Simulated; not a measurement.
**Stack of Al2O2 under honeycomb AsN, shifted by a third of the diagonal in a perpendicular field**

Wanted: the out-of-plane response of the stack of Al2O2 under honeycomb AsN, shifted by a third of the diagonal. A positive field points along +c.

Program: an electronic-structure code. Level of theory: plane-wave DFT, PBE-D3(BJ), built-in PAW, in the first sound run; inputs show where later runs differ. Results are calculated unless marked as measured.

This is a report of a sequence of runs, with most program output left out.

## (1) Starting point

The cell holds 6 atoms: 2 O, 2 Al, 1 N and 1 As. Its edges and angles: a = 2.972 Å, b = 2.972 Å, c = 47.191 Å, α = 90.0°, β = 90.0°, γ = 120.0°. Regions: layer 1: Al2O2, 4 atoms (2 O and 2 Al); layer 2: honeycomb AsN, 2 atoms (1 N and 1 As). Vacuum lies along c.

## (2) Relaxing the slab

The starting cell is a guess, so the in-plane lattice and the atoms are relaxed first, with the slab cut off from its images along the normal.

File input.yaml:

```yaml
crystal:
  lattice:
    - [2.972, 0.0, 0.0]
    - [-1.486, 2.5738275, 0.0]
    - [0.0, 0.0, 47.1911426367]
  atoms:
    - { symbol: O, position: [0.3333333333, 0.6666666667, 0.414272656] }
    - { symbol: Al, position: [0.0, 0.0, 0.4317668566] }
    - { symbol: Al, position: [0.0, 0.0, 0.4830476663] }
    - { symbol: O, position: [0.3333333333, 0.6666666667, 0.5005418669] }
    - { symbol: "N", position: [0.0, 0.0, 0.5651726393] }
    - { symbol: As, position: [0.6666666667, 0.3333333333, 0.585727344] }
  periodic: [true, true, false]
kpoints:
  mp_grid: { grid: [12, 12, 1] }
hamiltonian:
  xc: pbe
  dispersion: d3bj
scf:
  occupations: { method: fermi_dirac, width: 0.05 }
  convergence: { dr2_threshold: 1.0e-09 }
relax:
  f_tol: 0.004
  max_steps: 90
  cell: {}
output:
  write_potential: true
  write_density: true
  volumetric_format: npy
```

The run is started by

```console
dft run input.yaml --threads 4 --pin off --max-ram 6144MiB --backend cpu --events-out ev --progress --plain --runs-dir out
```

Wall time 53 s (4 threads of Arm Neoverse V1, shared host); peak memory 0.72 GiB.

Step by step:

```tsv
step	energy less that of the first step (eV)	largest force component (eV/Å)	volume (Å³)
1	0.0000	3.7709	360.98
2	-0.4391	1.0014	368.62
3	-0.5578	0.2548	359.04
4	-0.5631	0.1005	357.46
5	-0.5644	0.0245	357.20
6	-0.5644	0.0042	357.28
7	-0.5644	0.0009	357.21
8*	-0.5625	0.0009	357.21
9	-0.5626	0.0005	357.04
10*	-0.5625	0.0005	357.04
```

Relaxation steps marked * repeat the geometry before them on a plane-wave basis chosen anew for their cell, so energy and pressure can jump there.

Forces are held to the 6 operations that the run works with; a distortion that breaks them can't arise in this run.

```tsv
cell as run	before	after	change
a (Å)	2.972	2.956	-0.5 %
b (Å)	2.972	2.956	-0.5 %
```

The atoms that moved most (Å, along periodic axes as changes of fractional coordinates times the final cell, across vacuum about the mean position):

```tsv
atom	dx	dy	dz	length
As6	0.000	0.000	-0.334	0.334
N5	0.000	0.000	-0.316	0.316
Al3	0.000	0.000	0.270	0.270
O1	0.000	0.000	0.231	0.231
O4	0.000	0.000	0.079	0.079
Al2	0.000	0.000	0.070	0.070
```

Final coordinates:

```xyz
6
Lattice="2.9557 0.0000 0.0000 -1.4779 2.5597 0.0000 0.0000 0.0000 47.1911" Properties=species:S:1:pos:R:3
O     0.0000    1.7065   19.7807
Al    0.0000    0.0000   20.4458
Al    0.0000    0.0000   23.0656
O     0.0000    1.7065   23.7005
N     0.0000    0.0000   26.3549
As    1.4779    0.8532   27.3070
```

Numbers from this step:

* energy at zero smearing: -7453.8218 eV

The lattice constant a goes from 2.972 to 2.956 Å.

## (3) Atoms held, field 0

A sawtooth potential applies the field, turning back in the middle of the vacuum. With the dipole correction the typed value is the field outside the slab. The induced dipole is small, so the SCF threshold is tight.

The cell differs from the one that the last finished run ended in (c 47.191 → 25.526 Å).

File input.yaml:

```yaml
crystal:
  lattice:
    - [2.9557328725, 0.0, 0.0]
    - [-1.4778664362, 2.5597397544, 0.0]
    - [0.0, 0.0, 25.5263025769]
  atoms:
    - { symbol: O, position: [0.3333333333, 0.6666666667, 0.3525775021] }
    - { symbol: Al, position: [0.0, 0.0, 0.3786326697] }
    - { symbol: Al, position: [0.0, 0.0, 0.4812623795] }
    - { symbol: O, position: [0.3333333333, 0.6666666667, 0.5061339203] }
    - { symbol: "N", position: [0.0, 0.0, 0.6101219632] }
    - { symbol: As, position: [0.6666666667, 0.3333333333, 0.6474224979] }
kpoints:
  mp_grid: { grid: [18, 18, 1] }
  band_path:
    path: [[0, 0, 0], [0.5, 0, 0], [0.33333333, 0.33333333, 0], [0, 0, 0]]
    npoints: 16
hamiltonian:
  xc: pbe
  dispersion: d3bj
scf:
  occupations: { method: fermi_dirac, width: 0.05 }
  convergence: { dr2_threshold: 1.0e-10 }
efield:
  axis: 3
  dipole_correction: true
  ramp_position: 0.97
  ramp_width: 0.06
  amplitude: 0
output:
  dos: { projected: true, e_range: [-6, 5] }
  bader: true
  write_potential: true
  write_density: true
  volumetric_format: npy
  elf: true
```

Run time: 26 s. Hardware: 4 threads; peak memory 0.57 GiB; 1.7 min of CPU time.

Numbers from this step:

```
energy at zero smearing        : -7453.8210 eV
work function, upper face      : 3.775 eV
work function, lower face      : 5.015 eV
dipole along the normal        : 0.05187 e·Å
step between the vacuum levels : -1.240 eV
```

Running mean over a fixed 2.7 Å (it still follows the layers) of the planar mean; the ramp of the sawtooth is left out. Table of electron's electrostatic potential energy less the Fermi level by z:

```tsv
z (Å)	electron's electrostatic potential energy less the Fermi level (eV)
3.0	5.02
3.5	5.02
4.0	5.02
4.5	5.02
5.0	5.01
5.5	5.01
6.0	5.00
6.5	4.96
7.0	4.68
7.5	3.09
8.0	-0.0376
8.5	-2.62
9.0	-4.57
9.5	-5.43
10.0	-5.18
10.5	-3.97
11.0	-3.29
11.5	-4.19
12.0	-5.33
12.5	-5.40
13.0	-4.43
13.5	-2.56
14.0	-1.06
14.5	-1.03
15.0	-2.63
15.5	-4.61
16.0	-6.53
16.5	-6.80
17.0	-4.77
17.5	-1.77
18.0	0.322
18.5	2.27
19.0	3.40
19.5	3.68
20.0	3.75
20.5	3.77
21.0	3.77
21.5	3.77
22.0	3.77
22.5	3.77
```

The density of states has structure finer than the step of the table below, so its rows give means over 0.25 eV, whole bins alone (the curve runs from -6 to 1.99 eV). Peaks (eV: height): -5.720: 5.71, -5.370: 7.87, -5.200: 7.57, -4.980: 11.0, -4.870: 12.5, -4.650: 6.84, -2.060: 6.81.

Density of states against energy, zero at the Fermi level; means over each step:

```tsv
energy (eV)	density of states (states/eV a cell)
-5.75	4.33
-5.50	5.08
-5.25	6.70
-5.00	7.38
-4.75	6.17
-4.50	3.69
-4.25	3.77
-4.00	1.03
-3.75	0.384
-3.50	0.167
-3.25	0.525
-3.00	1.56
-2.75	1.10
-2.50	1.32
-2.25	1.98
-2.00	1.67
-1.75	0.715
-1.50	1.45
-1.25	1.34
-1.00	1.39
-0.75	1.68
-0.50	0.787
-0.25	0.465
0.00	0.480
0.25	0.731
0.50	0.737
0.75	1.21
1.00	1.63
1.25	0.999
1.50	1.31
1.75	1.97
```

Projected DOS per atom over height of the atomic layer and energy from the Fermi level. Layers: O Al Al O N As from below.

Ten even steps from '0' (0.00 states/eV) to '9' (2.54 states/eV), each cell a mean:
```
011011
000011
000022
000022
000011
000000
000000
022000
111100
100100
000000
000052
000021
000022
000001
000010
100110
500410
800821
911832
511732
411421
```
Columns: height of the atomic layer (Å) from 9 to 16.5 (not evenly spaced); rows upwards: energy from the Fermi level (eV) from -5.96 to 1.96.

Electronic bands along the path, in eV, zero at the Fermi level:

```tsv
point	band 16	band 17	band 18	band 19	band 20	band 21	band 22	band 23
Γ	-3.48	-3.48	-2.80	-1.83	0.73	2.01	3.48	4.24
halfway	-4.81	-4.52	-2.08	-1.45	1.19	3.48	3.92	4.85
M	-4.87	-4.25	-3.19	-0.77	0.01	1.41	3.73	4.67
halfway	-4.69	-4.16	-3.13	-0.46	0.81	1.67	3.90	4.72
K	-4.41	-4.07	-3.27	0.09	0.78	1.58	3.29	4.55
halfway	-5.15	-4.65	-2.03	-1.32	1.92	3.66	4.12	4.46
Γ	-3.48	-3.48	-2.80	-1.83	0.73	2.01	3.48	4.24
```

Electrostatic potential energy in the ca plane at fractional y = 1.000, with atoms of Al and N within 0.2 Å of it. With pseudopotentials it is smooth inside the atoms' cores, unlike the true potential.

Ten even steps from '0' (-19 eV) to '9' (5 eV), each cell a mean:
```
97314414751341279994000578899999999999999999
98521126873112589998324567899999999999999999
99765568886556799999864235899999999999999999
99877788998777899999862014799999999999999999
99876678987667899999863115799999999999999999
98642247875224689999655456899999999999999999
97412215761221479996001678899999999999999999
87215514741552279992000578899999999999999999
```
Columns run along c (16.0 Å, from fractional 0.32 to 0.94 of the cell; values clipped at the 3rd and 97th percentile), rows up along a (3.0 Å). Atoms in or near the plane, at fractional coordinates: Al at (0.38, 0.00), Al at (0.48, 0.00), N at (0.61, 0.00).

Valence density in the ca plane at fractional y = 1.000, with atoms of Al and N within 0.2 Å of it. It is the smooth field of the valence electrons, not physical close to the nuclei.

Ten steps, logarithmic in the rise over the least value, from '0' (0.0 e/Å³) to '9' (3.6 e/Å³), each cell a mean:
```
00000123222344432223212479986432100000000000
00000134443344433444311357775432100000000000
00000235554333334555321234555543210000000000
00001245654322234565421123456653210000000000
00001245554333334555421124456553210000000000
00000134543333333454321246665543100000000000
00000123332444432333212478976432100000000000
00000122222355432222212589986421100000000000
```
Columns run along c (16.0 Å, from fractional 0.24 to 0.87 of the cell), rows up along a (3.0 Å). Atoms in or near the plane, at fractional coordinates: Al at (0.38, 0.00), Al at (0.48, 0.00), N at (0.61, 0.00).

ELF in the ca plane at fractional y = 1.000, with atoms of Al and N within 0.2 Å of it. It is the smooth field of the valence electrons, not physical close to the nuclei.

Ten even steps from '0' (0.00) to '9' (0.99), each cell a mean:
```
00000001000499940000002896475210000000000000
00000123421489841243200578774332100000000000
00001246652245422566410134554566421000000000
00001356653122213576520001234677641000000000
00001356653233323566510012344567631000000000
00000135542367632455300366764444310000000000
00000012100499940012101787675211000000000000
00000000000499940000003895165200000000000000
```
Columns run along c (16.0 Å, from fractional 0.24 to 0.87 of the cell), rows up along a (3.0 Å). Atoms in or near the plane, at fractional coordinates: Al at (0.38, 0.00), Al at (0.48, 0.00), N at (0.61, 0.00).

The work function of the upper face is 3.77 eV.

## (4) Single point, field 0.1 V/Å

Changes to input.yaml since step 3:

```diff
@@ -28,6 +28,4 @@
   ramp_width: 0.06
-  amplitude: 0
+  amplitude: 0.1
 output:
-  dos: { projected: true, e_range: [-6, 5] }
-  bader: true
   write_potential: true
@@ -35,2 +33 @@
   volumetric_format: npy
-  elf: true
```

It took 12 s on 4 threads; peak memory 0.55 GiB; 48 s of CPU time.

The dipole is 0.0902 e·Å, 0.0383 e·Å from its value without field.

## (5) Atoms held, field -0.1 V/Å

Changes to input.yaml since step 4:

```diff
@@ -28,3 +28,3 @@
   ramp_width: 0.06
-  amplitude: 0.1
+  amplitude: -0.1
 output:
```

The job ended after 13 s (4 threads; peak memory 0.55 GiB).

The dipole is 0.0134 e·Å, -0.0384 e·Å from its value without field.

## (6) Atoms held, field 0.2 V/Å

Changes to input.yaml since step 5:

```diff
@@ -28,3 +28,3 @@
   ramp_width: 0.06
-  amplitude: -0.1
+  amplitude: 0.2
 output:
```

It took 13 s on 4 threads; peak memory 0.55 GiB; 49 s of CPU time.

The dipole is 0.128 e·Å, 0.0764 e·Å from its value without field.

## (7) Atoms held, field -0.2 V/Å

Changes to input.yaml since step 6:

```diff
@@ -28,3 +28,3 @@
   ramp_width: 0.06
-  amplitude: 0.2
+  amplitude: -0.2
 output:
```

Run time: 13 s. Hardware: 4 threads; peak memory 0.55 GiB.

The dipole is -0.0251 e·Å, -0.0770 e·Å from its value without field.

## (8) Atoms held, field 0.35 V/Å

Changes to input.yaml since step 7:

```diff
@@ -28,4 +28,6 @@
   ramp_width: 0.06
-  amplitude: -0.2
+  amplitude: 0.35
 output:
+  dos: { projected: true, e_range: [-6, 5] }
+  bader: true
   write_potential: true
@@ -33 +35,2 @@
   volumetric_format: npy
+  elf: true
```

Elapsed: 30 s, on 4 threads; peak memory 0.56 GiB.

The dipole is 0.185 e·Å, 0.133 e·Å from its value without field.

## (9) Response, atoms held

This step: plane-wave DFT, PBE-D3(BJ), built-in PAW; response to a field along the normal, atoms held.

The dipoles give the slope, and the difference of two potentials shows where the field is screened.

This step gave:

- equivalent conductor thickness p/(ε₀AE): 9.176 Å
- distance between the outer atoms: 7.526 Å

The dipole of the cell by applied field:

```tsv
applied field (V/Å)	dipole of the cell (e·Å)
-0.200	-0.0251
-0.100	0.0134
0.000	0.0519
0.100	0.0902
0.200	0.128
0.350	0.185
```

Local field over the applied field, running mean. From the potentials at -0.1 and 0.1 V/Å; running mean over 2.5 Å. Local field over applied field against z:

```tsv
z (Å)	local field over applied field
4.5	1.000
5.0	0.999
5.5	0.996
6.0	0.988
6.5	0.963
7.0	0.899
7.5	0.777
8.0	0.624
8.5	0.470
9.0	0.350
9.5	0.249
10.0	0.176
10.5	0.127
11.0	0.0885
11.5	0.0366
12.0	0.00812
12.5	0.0141
13.0	0.0340
13.5	0.0492
14.0	0.0544
14.5	0.0455
15.0	0.0343
15.5	0.0306
16.0	0.0390
16.5	0.0848
17.0	0.199
17.5	0.359
18.0	0.529
18.5	0.699
19.0	0.842
19.5	0.929
20.0	0.971
20.5	0.989
21.0	0.996
```

The induced electron density oscillates, so the rows of the table below give means over windows of 0.5 Å about each position, cut where the curve ends. Its maxima inside the range that stand out by 2 % of the span (Å: e/Å³ per V/Å): 8.23: 0.00374, 9.08: 0.00136, 10.49: 0.00229, 12.20: -6.9e-5, 13.05: 1.7e-4, 15.46: 8.3e-4, 16.88: -4.0e-4. Its minima: 8.93: 8.6e-4, 9.64: -0.00169, 11.77: -3.7e-4, 12.62: -4.3e-4, 13.61: -4.4e-4, 16.02: -8.4e-4, 17.73: -0.00351.

Electrons, planar mean, per unit field. Induced electron density against z; means over each step:

z (Å), induced electron density (e/Å³ per V/Å) and a bar from the least value:
```
      4.5    0.00000 ###############
      5.0    0.00000 ###############
      5.5    0.00002 ###############
      6.0    0.00005 ################
      6.5    0.00017 ################
      7.0    0.00051 ##################
      7.5    0.00141 ######################
      8.0    0.00302 ##############################
      8.5    0.00286 #############################
      9.0    0.00109 #####################
      9.5   -0.00077 ############
     10.0   -0.00023 ##############
     10.5    0.00204 #########################
     11.0    0.00116 #####################
     11.5   -0.00014 ###############
     12.0   -0.00021 ##############
     12.5   -0.00026 ##############
     13.0   -0.00002 ###############
     13.5   -0.00036 ##############
     14.0   -0.00020 ##############
     14.5    0.00021 ################
     15.0    0.00050 ##################
     15.5    0.00059 ##################
     16.0   -0.00065 ############
     16.5   -0.00076 ############
     17.0   -0.00072 ############
     17.5   -0.00278 ##
     18.0   -0.00315 
     18.5   -0.00190 ######
     19.0   -0.00088 ###########
     19.5   -0.00037 ##############
     20.0   -0.00015 ###############
     20.5   -0.00005 ###############
     21.0   -0.00002 ###############
```

By hand: between -0.1 and 0.1 V/Å the dipole changes by 0.07673 e·Å, a slope of 0.3837 e·Å²/V. A perfect conductor of thickness t has p = ε₀AEt, so t = 180.95 × 0.3837 / 7.566 = 9.18 Å (e/ε₀ = 180.95 V·Å, A in Å²).

The induced dipole is that of a conductor 9.18 Å thick.

## (10) Relaxing in the field, field 0.1 V/Å

This step: plane-wave DFT, PBE-D3(BJ), built-in PAW.

Now the atoms may follow the field. A weak field makes forces of meV/Å to tens of meV/Å, so the force tolerance is set well below the usual one.

input.yaml, the sections that differ from step 8:

```yaml
kpoints:
  mp_grid: { grid: [12, 12, 1] }
efield:
  axis: 3
  dipole_correction: true
  ramp_position: 0.97
  ramp_width: 0.06
  amplitude: 0.1
relax:
  f_tol: 0.001
  max_steps: 60
output:
  write_potential: true
  write_density: true
  volumetric_format: npy
# crystal, hamiltonian, scf: as in step 8
```

Run time: 13 s. Hardware: 4 threads; peak memory 0.47 GiB; 47 s of CPU time.

No atom moved by 0.005 Å in the relaxation.

This step gave:

```yaml
energy_at_zero_smearing: -7453.8300 eV
dipole_along_the_normal: 0.09073 e·Å
```

The relaxation took 5 steps and lowered the energy by 9.1e-5 eV; the largest force on the free atoms ends at 5.0e-4 eV/Å.

The dipole is 0.0907 e·Å, 0.0389 e·Å from its value without field.

## (11) Relaxing in the field, field -0.1 V/Å

The opposite sign, again from the field-free geometry; the difference of the two cancels what relaxes without a field.

Changes to input.yaml since step 10:

```diff
@@ -25,3 +25,3 @@
   ramp_width: 0.06
-  amplitude: 0.1
+  amplitude: -0.1
 relax:
```

It took 13 s on 4 threads; peak memory 0.48 GiB; 49 s of CPU time.

Hardly anything moved in the relaxation; the energy changed by under 0.2 meV an atom.

Numbers from this step:

```yaml
energy_at_zero_smearing: -7453.8195 eV
dipole_along_the_normal: 0.01148 e·Å
```

The relaxation took 5 steps and lowered the energy by 9.5e-5 eV; the largest force on the free atoms ends at 3.4e-4 eV/Å.

The dipole is 0.0115 e·Å, -0.0404 e·Å from its value without field.

## (12) Response, atoms relaxed

This step: plane-wave DFT, PBE-D3(BJ), built-in PAW; response to a field along the normal, atoms relaxed.

The same analysis on the two relaxed runs holds the ionic part too; their mesh is coarser, so small differences from the held value can come from that.

This step gave:

| Property | Result |
| --- | --- |
| equivalent conductor thickness p/(ε₀AE) | 9.478 Å |
| distance between the outer atoms | 7.528 Å |

The dipole of the cell by applied field:

```tsv
applied field (V/Å)	dipole of the cell (e·Å)
-0.1000	0.0115
0.1000	0.0907
```

The local field over applied field oscillates, so the rows of the table below give means over windows of 1.7 Å about each position, cut where the curve ends. Its maxima inside the range that stand out by 2 % of the span (Å: value): 9.6: 0.0481, 11.6: 0.0841, 13.3: 0.0422, 14.7: 0.216, 16.5: 0.249. Its minima: 9.4: 0.0177, 10.8: -0.0150, 12.6: -0.0337, 13.9: -0.0295, 15.6: 0.0659, 17.2: 0.168.

Local field over the applied field, running mean. From the potentials at -0.1 and 0.1 V/Å; running mean over 2.5 Å. Table of local field over applied field by z; means over each step:

```tsv
z (Å)	local field over applied field
4.96	0.998
6.66	0.927
8.36	0.449
10.06	0.0104
11.76	0.0286
13.46	0.00820
15.16	0.131
16.86	0.227
18.56	0.674
20.26	0.973
```

Electrons, planar mean, per unit field. The induced electron density by z:

```tsv
z (Å)	induced electron density (e/Å³ per V/Å)
5.0	3.4e-6
5.5	1.3e-5
6.0	4.4e-5
6.5	1.4e-4
7.0	4.3e-4
7.5	0.00126
8.0	0.00368
8.5	0.0114
9.0	-0.00138
9.5	-0.0113
10.0	-0.00151
10.5	0.00259
11.0	0.00217
11.5	4.7e-4
12.0	-4.5e-4
12.5	-9.8e-4
13.0	0.00149
13.5	9.5e-4
14.0	6.3e-4
14.5	0.00363
15.0	0.0153
15.5	0.00651
16.0	0.00819
16.5	0.00139
17.0	-0.0291
17.5	-0.00723
18.0	-0.00461
18.5	-0.00224
19.0	-9.4e-4
19.5	-3.8e-4
20.0	-1.5e-4
20.5	-5.4e-5
21.0	-1.9e-5
```

The induced dipole is that of a conductor 9.48 Å thick.

[end of part 1 of 2]

[Logs are printed without paths, hosts, clocks, repeated set-up lines and the standing remarks that a program may print on its own settings, such as how far it seeks lower states.]

[Hosts, paths, dates, database ids (printed as entryN), source tags and the programs' standing remarks are cut or masked in the printed files.]

[Maps of the electrostatic potential energy from the program leave out the sawtooth potential of an applied field or a dipole correction, so their vacuum need not be flat; planar profiles and work functions include it.]

[The density of states shown here was stored with 400 of the rows of the run's finer table, so its peaks can read low, often by over a quarter, or be missed, and its means over a window can be off by a tenth or more.]
